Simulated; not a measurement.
# Angle-resolved view of ZrS2 on MoS2, part 2 of 2

Aim: the bands of ZrS2 on MoS2, sorted by sheet, and how their edges line up.

DFT, PBE, plane-wave PAW, default files, scalar-relativistic.

So far: The structure; Effective bands.

**2. Effective bands (continued)**

The DOS has structure finer than the step of the table below, so its rows give means over 2 eV, whole bins alone (the curve runs from -29.3 to 3.38 eV). Peaks (eV: height): total -27.3: 61.7, -12.1: 27.0, -3.9: 26.9, 2.9: 26.5; S 3p -3.9: 17.1, -3.2: 16.6, -2.6: 16.0, -1.5: 18.6; S 3s -12.1: 21.3; Mo 4d -5.1: 5.58, -3.2: 6.62, -0.8: 8.18, 2.3: 12.2; Zr 4d -3.6: 3.86, -2.9: 5.57, 1.2: 5.59, 3.2: 10.9.

* holds the states left over by the projection beside any projected weight of its own, shared among the starred shells. The DOS by E, zero at the valence-band maximum; means over each step; 7 of 10 lines; values in states/eV/cell:

```tsv
E (eV)	total	S 3p	S 3s	Mo 4d	Zr 4d	Zr 5s	Mo 5s
-28	8.97	0.124	0.0427	0	0.0117	0.0126	4.7e-6
-26	0.0335	3.1e-4	0	0	2.1e-5	1.3e-5	0
-24	0	0	0	0	0	0	0
-22	0	0	0	0	0	0	0
-20	0	0	0	0	0	0	0
-18	0	0	0	0	0	0	0
-16	0	0	0	0	0	0	0
-14	1.57	0.0545	1.01	0.0315	4.3e-4	0.0133	0.442
-12	12.4	0.216	10.1	0.814	0.548	0.423	0.176
-10	0	0	0	0	0	0	0
-8	0	0	0	0	0	0	0
-6	4.91	3.00	0.106	1.54	0.0113	0.00189	0.167
-4	16.5	10.7	0.573	2.80	1.69	0.297	0.180
-2	19.4	14.1	0.381	2.75	1.76	0.0691	0.0350
0	5.87	2.61	0.0811	2.45	0.547	0.0139	0.0355
2	15.4	4.23	0.197	5.57	4.78	0.0459	0.103
```

Sums over each group's atoms; a table of it gives point samples, which can step over narrow peaks. Table of DOS of the group by E, zero at the valence-band maximum; 7 of 9 lines; values in states/eV:

```tsv
E (eV)	lower: S 3p	upper: S 3p	lower: Mo 4d	lower: S 3s	upper: S 3s	upper: Zr 4d	upper: Zr 5s
-16	0	0	0	0	0	0	0
-14	0.0462	0.00102	0.0133	1.12	0.00368	1.7e-4	0.00196
-12	0.157	0.0976	1.76	8.29	11.1	1.81	0.594
-10	0	0	0	0	0	0	0
-8	0	0	0	0	0	0	0
-6	1.02	0.00721	0.340	0.0559	3.8e-4	0.00156	2.3e-4
-4	9.18	5.50	3.91	1.07	0.257	1.94	0.451
-2	7.46	5.38	3.57	0.312	0.135	0.885	0.0793
0	0.603	0.152	1.27	0.0339	0.00305	0.0175	0.00166
2	3.83	0.888	7.26	0.102	0.0248	3.16	0.0286
```

Simulated valence spectra by photon energy, shown to 13 eV, since a deeper line would dwarf them at some energies; the 100 % can be that line's tail at the edge; this run's widths, added to any smearing of the DOS itself: Gaussian 0.15 eV, Lorentzian 0.2 eV plus 0.05 an eV of depth. Table of intensity by binding energy, zero at the valence-band maximum; values in % of the maximum within 13 eV:

```tsv
binding energy (eV)	21.2 eV	40.8 eV	1486.7 eV	5414.7 eV	9251.7 eV
-1.0	1.84	1.94	1.91	0.905	0.684
-0.5	3.28	3.35	3.23	1.41	1.02
0.0	14.6	14.7	13.8	5.40	3.50
0.5	41.9	41.4	39.1	14.8	9.40
1.0	53.0	50.2	49.3	18.7	12.3
1.5	59.5	54.6	54.6	21.0	14.1
2.0	61.8	58.3	55.6	21.8	14.8
2.5	81.6	80.5	64.3	24.4	16.5
3.0	95.2	94.3	71.1	26.6	17.8
3.5	80.0	78.4	65.7	27.0	19.4
4.0	67.5	65.7	60.2	27.5	21.3
4.5	37.2	36.0	32.9	14.6	11.0
5.0	32.1	29.6	32.1	13.7	9.90
5.5	27.0	24.6	28.3	12.5	9.18
6.0	9.70	9.12	10.9	5.34	4.21
6.5	3.61	3.82	4.53	2.55	2.13
7.0	2.07	2.51	3.14	2.04	1.79
7.5	1.40	2.01	2.72	1.99	1.82
8.0	1.04	1.81	2.68	2.15	2.03
8.5	0.805	1.79	2.91	2.51	2.41
9.0	0.648	1.94	3.44	3.13	3.04
9.5	0.534	2.32	4.43	4.18	4.10
10.0	0.449	3.12	6.32	6.11	6.04
10.5	0.383	4.95	10.4	10.2	10.1
11.0	-	10.2	21.7	21.4	21.2
11.5	-	28.0	59.0	58.0	57.6
12.0	-	44.1	99.2	98.7	98.5
12.5	-	28.8	78.9	81.5	82.4
```

Maxima picked by a test of local sharpness, so broad peaks and shoulders can be missing; peaks within 0.45 eV of a curve's cut are left out. Valence peaks, by row:

```tsv
photon energy (eV)	binding energy (eV)	height (% of the maximum within 13 eV)	main shell	its share (%)
21.2	5.196	34.44	Mo 4d	61.94
21.2	2.846	100	Zr 4d	48.24
21.2	1.846	62.79	S 3p	45
21.2	0.8462	58.32	Mo 4d	60.25
40.8	27.3	131.9	Zr 4p	99.55
40.8	11.95	44.45	S 3s	60.39
40.8	5.196	31.48	Mo 4d	71.79
40.8	2.846	100	Zr 4d	51.24
40.8	1.896	58.77	Mo 4d	37.87
40.8	0.8462	56.33	Mo 4d	66.02
1487	27.3	159.1	Zr 4p	99.52
1487	12.05	100	S 3s	88.47
1487	5.196	35.15	Mo 4d	53.7
1487	2.846	72.6	S 3p	41.97
1487	1.746	57.84	S 3p	53.45
1487	0.8462	54.44	Mo 4d	57.05
5415	27.3	160.5	Zr 4p	99.64
5415	12.1	100	S 3s	94.02
5415	5.196	14.97	Mo 4d	44.33
5415	3.896	28.61	S 3p	30.35
5415	1.796	22.73	S 3p	44.49
5415	0.8462	20.64	Mo 4d	52.93
9252	27.3	146.4	Zr 4p	99.63
9252	12.1	100	S 3s	94.77
9252	5.196	10.69	Mo 4d	35.05
9252	3.896	22.06	S 3s	35.72
9252	1.796	15.53	S 3p	39.92
9252	0.8462	13.31	Mo 4d	46.32
```

From the valence-band maximum. The planar mean, electrostatic potential by z:

```tsv
z (Å)	planar mean, electrostatic potential (eV)
0.0	5.91
0.5	5.89
1.0	5.86
1.5	5.86
2.0	5.86
2.5	5.86
3.0	5.86
3.5	5.86
4.0	5.85
4.5	5.83
5.0	5.75
5.5	5.34
6.0	3.28
6.5	-4.31
7.0	-7.92
7.5	-6.66
8.0	-11.2
8.5	-18.6
9.0	-12.6
9.5	-6.54
10.0	-8.02
10.5	-5.12
11.0	2.75
11.5	5.04
12.0	4.94
12.5	1.83
13.0	-4.01
13.5	-5.97
14.0	-6.82
14.5	-12.9
15.0	-11.8
15.5	-6.13
16.0	-5.67
16.5	-3.19
17.0	3.00
17.5	5.38
18.0	5.84
18.5	5.93
19.0	5.95
19.5	5.96
20.0	5.96
20.5	5.96
21.0	5.96
21.5	5.96
22.0	5.96
22.5	5.94
23.0	5.91
```

The intensity has structure finer than the step of the table below, so its rows give means over 2 eV, whole bins alone (the curve runs from -29.3 to 1.38 eV). Peaks (eV: height): S K-beta -2.9: 100.0; S K-beta, E along x -3.0: 103; S K-beta, E along y -3.0: 103; S K-beta, E along z -1.6: 112; S L2,3 -12.1: 99.9.

Shapes are the site's partial DOS without matrix elements, which overweights lines from ligand s bands. Table of intensity by emission energy less the core level's binding energy, zero at the valence-band maximum; means over each step; values in % of the unpolarised maximum:

```tsv
emission energy less the core level's binding energy (eV)	S K-beta	S K-beta, E along x	S K-beta, E along y	S K-beta, E along z	S L2,3	Zr L-beta2	Mo L-beta2
-28	0.516	0.520	0.520	0.508	0.302	0.511	0.455
-26	0.389	0.401	0.401	0.364	0.237	0.513	0.552
-24	0.195	0.196	0.196	0.193	0.190	0.476	0.686
-22	0.192	0.191	0.191	0.194	0.259	0.572	0.882
-20	0.229	0.227	0.227	0.233	0.409	0.769	1.20
-18	0.299	0.295	0.295	0.307	0.769	1.15	1.77
-16	0.446	0.434	0.434	0.470	2.14	2.09	3.18
-14	1.09	1.02	1.02	1.22	19.0	5.99	8.72
-12	1.88	1.70	1.70	2.24	73.0	16.4	16.1
-10	1.55	1.54	1.54	1.57	7.69	8.25	9.53
-8	3.47	3.62	3.62	3.16	1.46	6.86	13.8
-6	24.4	26.6	26.6	19.9	1.66	19.1	46.3
-4	77.8	78.7	78.7	76.0	5.54	74.6	87.4
-2	95.6	91.8	91.8	103	3.92	70.5	98.4
0	28.8	24.4	24.4	37.5	0.914	18.5	65.2
```

Window up to 3.4 eV. Shell moments, by row:

```tsv
element	shell	occupied states an atom	centre of occupied part (eV)	rms width of occupied part (eV)	centre up to the window's top (eV)	rms width up to the window's top (eV)
S	3s	1.756	-11.5	2.851	-11.18	3.526
S	3p	4.37	-3.045	2.261	-2.193	2.893
Mo	5s	0.518	-9.626	4.67	-8.453	5.705
Mo	5p*	0.275	-4.165	3.658	-1.349	4.324
Mo	4d	5.188	-3.503	3.097	-1.089	3.833
Zr	5s	0.5462	-8.677	4.925	-7.263	5.924
Zr	4p	5.872	-27.32	0.1119	-27.32	0.1119
Zr	5p*	0.2919	-4.076	3.578	-1.397	4.259
Zr	4d	2.718	-4.299	3.373	-0.1494	3.828
```

Broadened DOS, unweighted empty DOS against E, zero at the valence-band maximum; read off at these points:

```tsv
E (eV)	broadened DOS, unweighted empty DOS (states/eV/cell)
-0.97	0
-0.87	0
-0.77	0
-0.67	0
-0.57	0
-0.47	0
-0.37	3.1e-5
-0.27	1.9e-4
-0.17	0.00102
-0.07	0.00455
0.03	0.0172
0.13	0.0551
0.23	0.151
0.33	0.355
0.43	0.718
0.53	1.26
0.63	1.93
0.73	2.66
0.83	3.37
1.03	4.77
1.13	5.41
1.23	5.93
1.33	6.31
1.43	6.63
1.53	7.10
1.63	7.95
1.73	9.35
1.83	11.3
1.93	13.8
2.03	16.4
2.13	18.9
2.23	20.8
2.33	22.2
2.43	23.1
2.53	23.6
2.63	24.0
2.73	24.2
2.83	24.1
```

Recipe: projected DOS times atomic cross section and asymmetry factor (linear light, 54.7° from the polarisation), occupied states only, Fermi edge at 300 K, a Lorentzian width of 0.2 eV growing by 0.05 eV per eV of binding energy, and a resolution of 0.15 eV. Each atom is damped by exp[−depth/(λ cos θ)], θ = 0° from the normal, λ from the universal curve. Curves are cut 10 eV under the photon energy, above any shell that the free atom's threshold puts out of reach, or at the lower edge of the window: 10.9 eV at 21.2 eV, 29.3 eV at 40.8 eV, 29.3 eV at 1486.7 eV, 29.3 eV at 5414.7 eV and 29.3 eV at 9251.7 eV. A star in tables and legends marks shells that hold the states left over by the projection (0.9 % of the filled ones), a stand-in for orbitals that the files don't project on. Matrix elements of the solid and inelastic losses aren't modelled, nor non-dipole terms, which matter above 3 keV.

How the area divides among the shells (%):

```tsv
shell	21.2 eV	40.8 eV	1486.7 eV	5414.7 eV	9251.7 eV
S 3s	0.0	7.6	22.8	30.7	34.3
S 3p	34.8	12.6	14.9	6.2	4.2
Mo 5s	0.0	0.0	0.4	1.0	1.5
Mo 4d	37.2	20.9	14.4	6.3	4.0
Zr 4p	0.0	42.0	41.8	52.8	53.3
Zr 4d	27.8	16.7	5.1	1.8	1.0
```

Regions along c: top from 11.7 to 22.9 Å, bottom from 0.2 to 11.7 Å.

States with weight above 0.08 nearest the zero at K of the zone, within the window kept, -5.7 to 3.7 eV (levels that the program groups as degenerate share a row):

```tsv
E (eV)	weight, total	weight, top	weight, bottom
-1.85	0.44	0.20	0.24
-1.83	0.86	0.24	0.61
-1.51	0.93	0.00	0.93
-0.97	0.26	0.00	0.26
-0.97	0.13	0.00	0.13
-0.71	0.37	0.01	0.36
-0.69	0.73	0.02	0.70
0.00	0.17	0.00	0.17
2.00	0.50	0.50	0.00
2.01	0.50	0.50	0.00
```

States with weight above 0.08 nearest the zero at Γ of the zone, within the window kept, -5.7 to 3.7 eV (levels that the program groups as degenerate share a row):

```tsv
E (eV)	weight, total	weight, top	weight, bottom
-1.83	0.29	0.00	0.28
-1.51	0.15	0.00	0.15
-1.15	0.87	0.60	0.28
-0.97	1.48	0.01	1.47
-0.97	0.74	0.04	0.71
-0.71	0.25	0.00	0.25
-0.69	0.55	0.06	0.48
-0.46	1.95	1.93	0.02
0.00	0.66	0.12	0.54
1.23	2.00	2.00	0.00
```

The largest force component on a free atom is 0.112 eV/Å, so the geometry isn't quite at rest for these settings.

**3. Outcome**

| Quantity | Value |
| --- | --- |
| least gap of the main run, on its meshes and path | 0.62 eV |
| ionisation potential, upper and lower face | 5.96 and 5.86 eV |
| strongest listed peak within 13 eV of the zero, at 1486.7 eV | 12.0 eV binding, mostly S 3s |
| strongest listed peak within 13 eV of the zero, at 21.2 eV | 2.8 eV binding, led by Zr 4d |
| Mo 4d centre of the filled part | -3.50 eV (5.2 states an atom) |

ZrS2 on MoS2 has a gap of 0.62 eV. At 21.2 eV the valence spectrum has its highest listed peaks within 10.5 eV at 0.8 eV (Mo 4d), 1.8 eV (mixed, S 3p leading), 2.8 eV (mixed, Zr 4d leading) and 5.2 eV (Mo 4d). At 1486.7 eV the valence spectrum has its highest listed peaks within 13 eV at 0.8 eV (Mo 4d), 1.7 eV (S 3p), 2.8 eV (mixed, S 3p leading), 5.2 eV (Mo 4d) and 12.0 eV (S 3s), and the deeper Zr 4p line at 27.3 eV is higher still (without the spin–orbit splitting that a measurement shows). The shell named is the one with most of the intensity, cross sections included, not always the one with most states there. In the main run, from 1486.7 eV towards hard X-rays the S 3s share grows by 11 points, as its cross section falls more slowly with photon energy than those of the shells it gains on. Semilocal Kohn–Sham gaps are too small. Each sheet is strained by 0.26 % to share the cell, which shifts its band edges from those of the free sheet. Unfolded onto one sheet's zone, the other sheet's bands appear as copies of varying weight, since they don't share its period.

The run (SCF, states at listed k-points, fields at the nuclei and DOS, PBE, Zr3Mo4S14, 21 atoms, k-mesh 6×6×1, cutoff 420 eV) took 3.7 min on 4 threads of Arm Neoverse V1, shared host.

[Logs are printed without paths, hosts, clocks, repeated set-up lines and the standing remarks that a program may print on its own settings, such as how far it seeks lower states.]

[Hosts, paths, dates, database ids (printed as entryN), source tags and the programs' standing remarks are cut or masked in the printed files.]

[Maps of the electrostatic potential energy from the program leave out the sawtooth potential of an applied field or a dipole correction, so their vacuum need not be flat; work functions include it.]
